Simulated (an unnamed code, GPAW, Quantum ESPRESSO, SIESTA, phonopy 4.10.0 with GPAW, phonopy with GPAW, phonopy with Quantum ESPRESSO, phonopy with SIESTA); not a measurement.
# HfO2 (P-3m1): modes at Γ in several programs, part 2 of 3

Is this structure of HfO2 (P-3m1) stable at the zone centre, and do the programs agree?

unnamed code; DFT LDA, scalar-relativistic, plane waves, PAW (first level; the others are named where they enter).

So far. Step 4 (Relaxing the cell and atoms): Little changed from the start: no atom moved by 0.005 Å and no cell edge by 0.1 %. Step 5 (Tight relaxation): Little changed from the start: no atom moved by 0.005 Å and no cell edge by 0.1 %.

## (6) Linear response in the unnamed code

Linear response needs no supercell and no finite shift, so it serves as the reference. The response to a field is asked too, for the Born charges and infrared strengths.

File input.yaml:

```yaml
crystal:
  lattice:
    - [3.1956789448, 0.0, 0.0]
    - [-1.5978394724, 2.7675391486, 0.0]
    - [0.0, 0.0, 28.308]
  atoms:
    - { symbol: Hf, position: [0.0, 0.0, 0.3532570298] }
    - { symbol: O, position: [0.3333333333, 0.6666666667, 0.3869696237] }
    - { symbol: O, position: [0.6666666667, 0.3333333333, 0.3195444359] }
  periodic: [true, true, false]
kpoints:
  mp_grid: { grid: [9, 9, 1] }
hamiltonian:
  xc: lda
scf:
  occupations: { method: fixed }
output:
  eigenvalues: true
phonons:
  method: dfpt
  dielectric: true
```

Launch:

```sh
$ dft run input.yaml --threads 2 --pin off --max-ram 5120MiB --backend cpu --events-out ev --progress --plain --runs-dir out
```

Numbers of over 12 decimals in the logs are rounded to 6 here.

What it wrote:

```text
Warning: phonons.dielectric: true without phonons.rigid_motions: the static dielectric tensor ε⁰ will be withheld (ε∞, Z* and the rows of modes are given); for a crystal or a slab, whose only rigid motions are the translations, set phonons.rigid_motions: translations
Warning: crystal.symmetry: narrowed to the stabiliser of the run's FFT grids — unitary ops 12 → 6. A phonons.method: dfpt run fills in the rows of the dynamical matrix that it does not solve by its symmetry operations, which is exact only for operations that map its FFT grids onto themselves: filled in by any other, the frequencies could depend on the order in which like atoms are typed, or, by more than the grids' own error, on where the crystal sits among the grids' points. Excluded: 6 operations. The run can therefore solve more perturbations, solve them on more k-points, or both, and cost more. [rest of the remark cut]
[...]
Crystal: 3 atoms, lattice volume = 250.361 Å³
Basis set: ecut = 420 eV, 4931 PW (Γ), exchange–correlation on 48×48×384 points (8 copies of the dense FFT grid, shifted against one another)
Bands: 23, of which v1, the nominal top of the filled ones, is band 19 counted from 1 (18 counted from 0)
Symmetry: 12 space group operations
k-points: 25 of 81 (irreducible under 2 space group operations, time reversal used)
[...]
SCF iter   1: F=—  HF=-16592.173953 eV  |F-HF|=—  |Δ(HF+E_count)|=         —  Δρ=8.09e-3  dr2=1.69e-1  ethr=1.77e-3  ⟨swp⟩=6.9  Hψ=3207  notcnv=0  defer=49
[...]
SCF iter   9: F=-16592.135006 eV  HF=-16592.135006 eV  |F-HF|=1.82e-10  |Δ(HF+E_count)|=   3.67e-9  Δρ=2.52e-7  dr2=9.62e-11  ethr=1.00e-12  ⟨swp⟩=22.8  Hψ=7056  notcnv=0
SCF 1 converged in 9 iterations: F = -16592.135006 eV  dr2 = 9.62e-11
[...]
NSCF: frozen V_eff on 2 k-points
DFPT response loops at Γ: preconditioner auto → none (the input reference at scf.mixing.eps_inf says where Resta's filter doesn't serve); β = 0.50; Broyden in place of MSR1
SCF converged after 9 iterations
Free energy (F): -16592.135006 eV
[...]
Internal energy: -16592.135006 eV  (E = F + TS)
E sigma→0 (E₀):  -16592.135006 eV
Fermi energy:    -8.218111 eV
[...]
--- Band table (eV; the first three rows and the last of 25) ---
  k-point 0: bands = [... 15 lower, -11.6142, -8.8860, -8.3785, -8.3785, -3.0155, -3.0155, -2.5386, -0.5969]
  k-point 1: bands = [... 15 lower, -11.4568, -8.9599, -8.6530, -8.5685, -3.0346, -2.7057, -2.1823, -0.5005]
  k-point 2: bands = [... 15 lower, -11.1230, -9.8348, -8.9376, -8.3410, -3.1181, -2.0083, -1.7309, -0.2926]
  k-point 24: bands = [... 15 lower, -10.7497, -9.6647, -9.5640, -8.3383, -2.6915, -2.2363, -1.3495, 1.1472]
--- Phonons (Γ-DFPT): 6 representative perturbations + reference, on 25 of 81 k-points (Σ response iterations 26) ---
  ASR residual: 3.100e-4 → 0.000e0 eV/Å²; symmetrization residual: 2.753e-5 eV/Å²
  The last average, over the group as it would stand without the narrowing to the FFT grids, took up to 3.788e-7 eV/Å² of the zone centre's force constants
  ASR residual per site (eV/Å²): 3.10e-4 1.46e-4 1.46e-4
  Γ frequencies (cm⁻¹): 0.00 0.00 0.00 292.15 292.15 538.07 538.07 541.08 561.46
  ε∞ (high-frequency dielectric tensor):
        1.627752     0.000000     0.000000
        0.000000     1.627752    -0.000000
        0.000000    -0.000000     1.103659
  α∞ (the layer's polarisability for a field applied outside it; Å, Gaussian; ε∞ is over the cell's 28.308 Å):
        1.414124     0.000000     0.000000
        0.000000     1.414124    -0.000000
        0.000000    -0.000000     0.233510
  ε⁰ (static dielectric tensor): not given — the deck does not say what the cell's rigid motions are, and on a molecule in a box or a wire the rigid rotations would enter the sum over the modes at Γ. For a crystal or a slab, whose only rigid motions are the translations, set phonons.rigid_motions: translations.
  Born effective charges Z* (e; rows j = field, columns β = displacement):
    site 0:
         6.15347    0.00000   -0.00000
         0.00000    6.15347   -0.00000
         0.00000    0.00000    0.90263
    site 1:
        -3.07674    0.00000    0.00000
         0.00000   -3.07674    0.00000
        -0.00000   -0.00000   -0.45132
    site 2:
        -3.07674    0.00000    0.00000
         0.00000   -3.07674    0.00000
        -0.00000   -0.00000   -0.45132
  Z* charge neutrality: 5.670e-5 e pre-enforcement
  k-mesh period / interband length: 28.8 Å / 1.34 Å = 21.54 at k = (0.0000, 0.0000, 0.0000), direct gap 5.363 eV — 14 or more, which is no proof of convergence; an axis of the mesh has one division: compare the results on two meshes, or along an axis of vacuum in a longer cell
  optical modes at Γ without the LO–TO term, one row a degenerate level:
      ω (cm⁻¹)  modes    IR ((D/Å)²/amu)
        292.15      2            64.3909
        538.07      2             0.0000
        541.08      1             0.6927
        561.46      1             0.0000
```

Wall time 64 s (2 threads of Arm Neoverse V2, shared host); peak memory 0.9 GiB.

Numbers from this step:

| Item | Value |
| --- | --- |
| sum-rule residual before enforcement | 3.10e-4 eV/Å² |
| miss of the charge sum rule | 5.67e-5 e |
| highest optical zone-centre mode (no LO-TO term) | 561.5 cm⁻¹ |
| lowest optical zone-centre mode | 292.1 cm⁻¹ |
| mean high-frequency dielectric constant | 1.453 |
| largest Born charge in size (third of the trace) | 4.403 e |

No LO-TO term; unit eigenvectors of the mass-weighted matrix. The modes at Γ (shares of kinetic energy by element, %):

```csv
mode,frequency (cm⁻¹),Hf %,O %
1,0.0,85,15
2,0.0,85,15
3,0.0,85,15
4,292.1,15,85
5,292.1,15,85
6,538.1,0,100
7,538.1,0,100
8,541.1,15,85
9,561.5,0,100
```

Displacements in mode 5 (292.1 cm⁻¹), the largest set to 1:
```
Hf1  0.00 -0.18  0.00
O2   0.00  1.00  0.00
O3   0.00  1.00  0.00
```

Displacements in mode 9 (561.5 cm⁻¹), the largest set to 1:
```
Hf1  0.00  0.00  0.00
O2   0.00  0.00 -1.00
O3   0.00  0.00  1.00
```

Transverse modes. Lines of the infrared spectrum (strongest = 100):

```csv
position (cm⁻¹),label,"IR intensity ((D/Å)²/amu), degenerate modes summed, relative"
292,Eu,100
538,Eg,0.0
541,A2u,1.1
562,A1g,0.0
```

The lowest optical mode at Γ lies at 292 cm⁻¹.

## (7) Relaxing the atoms, GPAW LDA

The cell is kept, and the atoms are brought to rest at this level, so that the force constants belong to its own geometry. Plane waves don't move with the atoms and converge with the cutoff; the PAW setups add fixed atomic parts.

This step: DFT LDA, scalar-relativistic, plane waves, GPAW PAW setups (GPAW 26.7.0).

File relax.py:

```python
import os
import numpy as np
from ase.io import read, write
from gpaw import GPAW, PW, FermiDirac
from ase.constraints import FixSymmetry
from ase.optimize import BFGS

def calculator(label):
    return GPAW(mode=PW(600), xc='LDA', kpts={'size': (9, 9, 1), 'gamma': True}, occupations=FermiDirac(0.01),
                convergence={'forces': 1e-4, 'density': 1e-7}, maxiter=200, txt=label + '.txt')

atoms = read('POSCAR')
atoms.set_constraint(FixSymmetry(atoms, symprec=1e-3))
atoms.calc = calculator('relax')
opt = BFGS(atoms, trajectory='relax.traj')
if not opt.run(fmax=0.002, steps=80):
    raise RuntimeError('relaxation not converged')
print('cell', atoms.cell.cellpar().round(4), 'volume per atom', round(atoms.get_volume() / len(atoms), 4))
```

File POSCAR:

```
Hf O 
 1.0000000000000000
     3.1956789448205170   -0.0000000000288662    0.0000000000000000
    -1.5978394723852598    2.7675391485680501   -0.0000000000000000
     0.0000000000000000   -0.0000000000000000   28.3079999999999998
 Hf  O  
   1   2
Direct
 -0.0000000000000000 -0.0000000000000000  0.3532570298000000
  0.3333333333333333  0.6666666666666666  0.3869696237069825
  0.6666666666666666  0.3333333333333333  0.3195444358930176
```

Launch:

```sh
$ mpirun -n 2 gpaw python relax.py
```

What it wrote:

```text
[clock times left out]
Step          Energy          fmax
BFGS:    0      -29.997816        0.027481
BFGS:    1      -29.997835        0.019844
BFGS:    2      -29.997855        0.000026
cell [  3.1957   3.1957  28.308   90.      90.     120.    ] volume per atom 83.4536
cell [  3.1957   3.1957  28.308   90.      90.     120.    ] volume per atom 83.4536
```

Hardly anything moved in the relaxation; the energy changed by under 0.2 meV an atom.

The free energy falls by 0.0 meV an atom, and the optimiser's largest gradient ends at 2.6e-5 eV/Å.

## (8) Forces on displaced atoms, GPAW LDA

At the zone centre all cells move alike, so single atoms of the unit cell are moved, by 0.01 Å along the few directions that symmetry leaves unlike. In this tall cell the chosen directions point almost along c, so the in-plane shifts are only some thousandths of an Å and the in-plane and shear modes carry more noise.

File forces.py:

```python
import os
import numpy as np
from ase.io import read, write
from gpaw import GPAW, PW, FermiDirac
from glob import glob
from ase.parallel import parprint, world

def calculator(label):
    return GPAW(mode=PW(600), xc='LDA', kpts={'size': (9, 9, 1), 'gamma': True}, occupations=FermiDirac(0.01),
                convergence={'forces': 1e-4, 'density': 1e-7}, maxiter=200, txt=label + '.txt')

forces = []
for name in sorted(glob('POSCAR-*')):
    atoms = read(name, format='vasp')
    atoms.calc = calculator(name.replace('POSCAR', 'disp'))
    forces.append(atoms.get_forces())
    parprint(name, 'energy', round(atoms.get_potential_energy(), 6), 'eV  largest force', round(float(abs(forces[-1]).max()), 5), 'eV/A', flush=True)
if world.rank == 0:
    np.save('forces.npy', np.array(forces))
```

File POSCAR:

```
Hf O 
 1.0000000000000000
     3.1956788943778140    0.0000000000000000    0.0000000000000000
    -1.5978394721889073    2.7675390904351982    0.0000000000000000
     0.0000000000000000    0.0000000000000000   28.3079999999999998
 Hf  O  
   1   2
Direct
  0.0000000000000000  0.0000000000000000  0.3532569999999999
  0.3333333333333334  0.6666666666666667  0.3870195000000000
  0.6666666666666666  0.3333333333333334  0.3194944999999999
```

File displace.py:

```python
import phonopy
from phonopy.interface.calculator import read_crystal_structure, write_supercells_with_displacements

cell, info = read_crystal_structure('POSCAR', interface_mode='vasp')
ph = phonopy.Phonopy(cell, supercell_matrix=[1, 1, 1], primitive_matrix='P')
ph.generate_displacements(distance=0.01)
write_supercells_with_displacements('vasp', ph.supercell, ph.supercells_with_displacements)
ph.save('phonopy_disp.yaml')
print(len(ph.supercells_with_displacements), 'displaced supercells of', len(ph.supercell), 'atoms')
```

Launch:

```sh
$ python displace.py
$ mpirun -n 2 gpaw python forces.py
```

What it wrote:

```text
POSCAR-001 energy -29.996416 eV  largest force 0.28909 eV/A
POSCAR-002 energy -29.996967 eV  largest force 0.1753 eV/A
POSCAR-003 energy -29.997018 eV  largest force 0.17003 eV/A
```

The largest force components lie between 0.17 and 0.29 eV/Å.

## (9) From forces to phonons, GPAW LDA

Forces over shifts give the constants, symmetry fills in the rest, and the drift of the forces is removed so that the acoustic modes vanish at Γ.

File phonons.py:

```python
import numpy as np
import phonopy

ph = phonopy.load('phonopy_disp.yaml', produce_fc=False, is_nac=False)
f = np.load('forces.npy')
ph.forces = f - f.mean(axis=1, keepdims=True)
ph.produce_force_constants()
ph.symmetrize_force_constants()
ph.run_qpoints([[0, 0, 0]])
print('THz', np.round(ph.qpoints.frequencies[0], 3))
ph.set_irreps([0, 0, 0], degeneracy_tolerance=0.05)
ph.show_irreps()
```

Launch:

```sh
$ python phonons.py
```

What it wrote:

```text
THz [-0.    -0.     0.     9.101  9.101 16.201 16.287 16.287 17.237]

-------------------------------
  Irreducible representations
-------------------------------
q-point: [0. 0. 0.]
Point group: -3m
Point group at q-point: -3m

Original rotation matrices:

     1         2         3         4         5         6
 --------  --------  --------  --------  --------  --------
  1  0  0  -1  0  0   0 -1  0   0  1  0  -1  1  0   1 -1  0
  0  1  0   0 -1  0   1 -1  0  -1  1  0  -1  0  0   1  0  0
  0  0  1   0  0 -1   0  0  1   0  0 -1   0  0  1   0  0 -1

     7         8         9        10        11        12
 --------  --------  --------  --------  --------  --------
  0  1  0   0 -1  0   1 -1  0  -1  1  0  -1  0  0   1  0  0
  1  0  0  -1  0  0   0 -1  0   0  1  0  -1  1  0   1 -1  0
  0  0 -1   0  0  1   0  0 -1   0  0  1   0  0 -1   0  0  1

Transformation matrix:

 1.000  0.000  0.000
 0.000  1.000  0.000
 0.000  0.000  1.000

Rotation matrices after transformation matrix:

     E         i        C3        S6        C3        S6
 --------  --------  --------  --------  --------  --------
  1  0  0  -1  0  0   0 -1  0   0  1  0  -1  1  0   1 -1  0
  0  1  0   0 -1  0   1 -1  0  -1  1  0  -1  0  0   1  0  0
  0  0  1   0  0 -1   0  0  1   0  0 -1   0  0  1   0  0 -1

    C2'       sgd       C2'       sgd       C2'       sgd
 --------  --------  --------  --------  --------  --------
  0  1  0   0 -1  0   1 -1  0  -1  1  0  -1  0  0   1  0  0
  1  0  0  -1  0  0   0 -1  0   0  1  0  -1  1  0   1 -1  0
  0  0 -1   0  0  1   0  0 -1   0  0  1   0  0 -1   0  0  1

Character table:

  1 (  -0.000): Not found. Try adjusting tolerance value in IRREPS.
    ( 3,   0.0) ( 3, 180.0) ( 0,   0.0) ( 0,   0.0) ( 0,   0.0) ( 0,   0.0)
    ( 1, 180.0) ( 1,   0.0) ( 1, 180.0) ( 1,   0.0) ( 1, 180.0) ( 1,   0.0)

  4 (   9.101): Eu
    ( 2,   0.0) ( 2, 180.0) ( 1, 180.0) ( 1,   0.0) ( 1, 180.0) ( 1,   0.0)
    ( 0,   0.0) ( 0,   0.0) ( 0,   0.0) ( 0,   0.0) ( 0,   0.0) ( 0,   0.0)

  6 (  16.201): A2u
    ( 1,   0.0) ( 1, 180.0) ( 1,   0.0) ( 1, 180.0) ( 1,   0.0) ( 1, 180.0)
    ( 1, 180.0) ( 1,   0.0) ( 1, 180.0) ( 1,   0.0) ( 1, 180.0) ( 1,   0.0)

  7 (  16.287): Eg
    ( 2,   0.0) ( 2,   0.0) ( 1, 180.0) ( 1, 180.0) ( 1, 180.0) ( 1, 180.0)
    ( 0,   0.0) ( 0,   0.0) ( 0,   0.0) ( 0,   0.0) ( 0,   0.0) ( 0,   0.0)

  9 (  17.237): A1g
    ( 1,   0.0) ( 1,   0.0) ( 1,   0.0) ( 1,   0.0) ( 1,   0.0) ( 1,   0.0)
    ( 1,   0.0) ( 1,   0.0) ( 1,   0.0) ( 1,   0.0) ( 1,   0.0) ( 1,   0.0)
```

Worked out from the results:

* highest optical zone-centre mode (no LO-TO term): 575.0 cm⁻¹
* lowest optical zone-centre mode: 303.6 cm⁻¹

No LO-TO term; unit eigenvectors of the mass-weighted matrix. Modes at Γ, with each element's share of the kinetic energy:

```csv
mode,frequency (cm⁻¹),Hf %,O %
1,0.0,85,15
2,0.0,85,15
3,0.0,85,15
4,303.6,15,85
5,303.6,15,85
6,540.4,15,85
7,543.3,0,100
8,543.3,0,100
9,575.0,0,100
```

The highest optical mode goes from 561 cm⁻¹ in the first level to 575 cm⁻¹ in the same cell.

## (10) Side by side: unnamed-code LDA and GPAW LDA 600

Modes are matched by rank at each shared wavevector, so modes of unlike symmetry can be paired where their order differs.

Worked out from the results:

```yaml
root_mean_square_difference: 8.95 cm⁻¹
largest_difference: 13.51 cm⁻¹
```

Mode numbers are those of the first run; the acoustic modes at Γ are left out. Frequencies side by side, by row:

```csv
q (reciprocal lattice),mode,unnamed-code LDA (cm⁻¹),GPAW LDA 600 (cm⁻¹)
0 0 0,4,292.1,303.6
0 0 0,5,292.1,303.6
0 0 0,6,538.1,540.4
0 0 0,7,538.1,543.3
0 0 0,8,541.1,543.3
0 0 0,9,561.5,575
```

The largest difference on the solved modes is 13.5 cm⁻¹, 2.4 % of the first level's highest frequency, between 561 and 575 cm⁻¹ as paired by rank.

## (11) Atoms to rest in the given cell, Quantum ESPRESSO LDA

The cell is kept, and the atoms are brought to rest at this level, so that the force constants belong to its own geometry. Plane waves with GBRV ultrasoft potentials: the basis doesn't move with the atoms and converges with the cutoff.

This step: DFT LDA, plane waves, GBRV ultrasoft pseudopotentials (Quantum ESPRESSO 7.5).

File relax.py:

```python
import os
import numpy as np
from ase.io import read, write
from ase.calculators.espresso import Espresso, EspressoProfile
from ase.constraints import FixSymmetry
from ase.optimize import BFGS

def calculator(label):
    return Espresso(profile=EspressoProfile(command='mpirun -n 2 pw.x -nk 2', pseudo_dir=os.path.abspath('pseudo')), directory=label,
                    pseudopotentials={'Hf': 'Hf.upf', 'O': 'O.upf'}, kpts=(9, 9, 1),
                    input_data=dict(ecutwfc=45.0, ecutrho=270.0, occupations='smearing', smearing='gaussian', degauss=0.002, conv_thr=1e-10,
                                    mixing_beta=0.7, electron_maxstep=200, tprnfor=True, tstress=False))

atoms = read('POSCAR')
atoms.set_constraint(FixSymmetry(atoms, symprec=1e-3))
atoms.calc = calculator('relax')
opt = BFGS(atoms, trajectory='relax.traj')
if not opt.run(fmax=0.002, steps=80):
    raise RuntimeError('relaxation not converged')
print('cell', atoms.cell.cellpar().round(4), 'volume per atom', round(atoms.get_volume() / len(atoms), 4))
```

File POSCAR:

```
Hf O 
 1.0000000000000000
     3.1956789448205170   -0.0000000000288662    0.0000000000000000
    -1.5978394723852598    2.7675391485680501   -0.0000000000000000
     0.0000000000000000   -0.0000000000000000   28.3079999999999998
 Hf  O  
   1   2
Direct
 -0.0000000000000000 -0.0000000000000000  0.3532570298000000
  0.3333333333333333  0.6666666666666666  0.3869696237069825
  0.6666666666666666  0.3333333333333333  0.3195444358930176
```

Launch:

```sh
$ python relax.py
```

What it wrote:

```text
[clock times left out]
Step          Energy          fmax
BFGS:    0    -3042.175386        0.072958
BFGS:    1    -3042.175518        0.053498
BFGS:    2    -3042.175685        0.000214
cell [  3.1957   3.1957  28.308   90.      90.     120.    ] volume per atom 83.4536
```

Hardly anything moved in the relaxation; the energy changed by under 0.2 meV an atom.

The free energy falls by 0.1 meV an atom, and the optimiser's largest gradient ends at 2.1e-4 eV/Å.

## (12) Displaced cells, Quantum ESPRESSO LDA

In this tall cell the chosen directions point almost along c, so the in-plane shifts are only some thousandths of an Å and the in-plane and shear modes carry more noise.

File forces.py:

```python
import os
import numpy as np
from ase.io import read, write
from ase.calculators.espresso import Espresso, EspressoProfile
from glob import glob

def calculator(label):
    return Espresso(profile=EspressoProfile(command='mpirun -n 2 pw.x -nk 2', pseudo_dir=os.path.abspath('pseudo')), directory=label,
                    pseudopotentials={'Hf': 'Hf.upf', 'O': 'O.upf'}, kpts=(9, 9, 1),
                    input_data=dict(ecutwfc=45.0, ecutrho=270.0, occupations='smearing', smearing='gaussian', degauss=0.002, conv_thr=1e-10,
                                    mixing_beta=0.7, electron_maxstep=200, tprnfor=True, tstress=False))

forces = []
for name in sorted(glob('POSCAR-*')):
    atoms = read(name, format='vasp')
    atoms.calc = calculator(name.replace('POSCAR', 'disp'))
    forces.append(atoms.get_forces())
    print(name, 'energy', round(atoms.get_potential_energy(), 6), 'eV  largest force', round(float(abs(forces[-1]).max()), 5), 'eV/A', flush=True)
np.save('forces.npy', np.array(forces))
```

File POSCAR:

```
Hf O 
 1.0000000000000000
     3.1956788943778140    0.0000000000000000    0.0000000000000000
    -1.5978394721889073    2.7675390904351982    0.0000000000000000
     0.0000000000000000    0.0000000000000000   28.3079999999999998
 Hf  O  
   1   2
Direct
  0.0000000000000000  0.0000000000000000  0.3532569999999999
  0.3333333333333334  0.6666666666666667  0.3868315500000000
  0.6666666666666666  0.3333333333333334  0.3196824500000000
```

displace.py is that of step 8.

Launch:

```sh
$ python displace.py
$ python forces.py
```

What it wrote:

```text
POSCAR-001 energy -3042.174227 eV  largest force 0.29028 eV/A
POSCAR-002 energy -3042.174851 eV  largest force 0.16512 eV/A
POSCAR-003 energy -3042.174839 eV  largest force 0.16626 eV/A
```

The largest force components lie between 0.17 and 0.29 eV/Å.

(Continued in part 3 of 3.)

[Host names and launcher messages were left out of these logs when they were recorded.]

[Logs are printed without paths, hosts, clocks, repeated set-up lines and the standing remarks that a program may print on its own settings, such as how far it seeks lower states.]

[Hosts, paths, dates, database ids (printed as entryN), source tags and the programs' standing remarks are cut or masked in the printed files.]
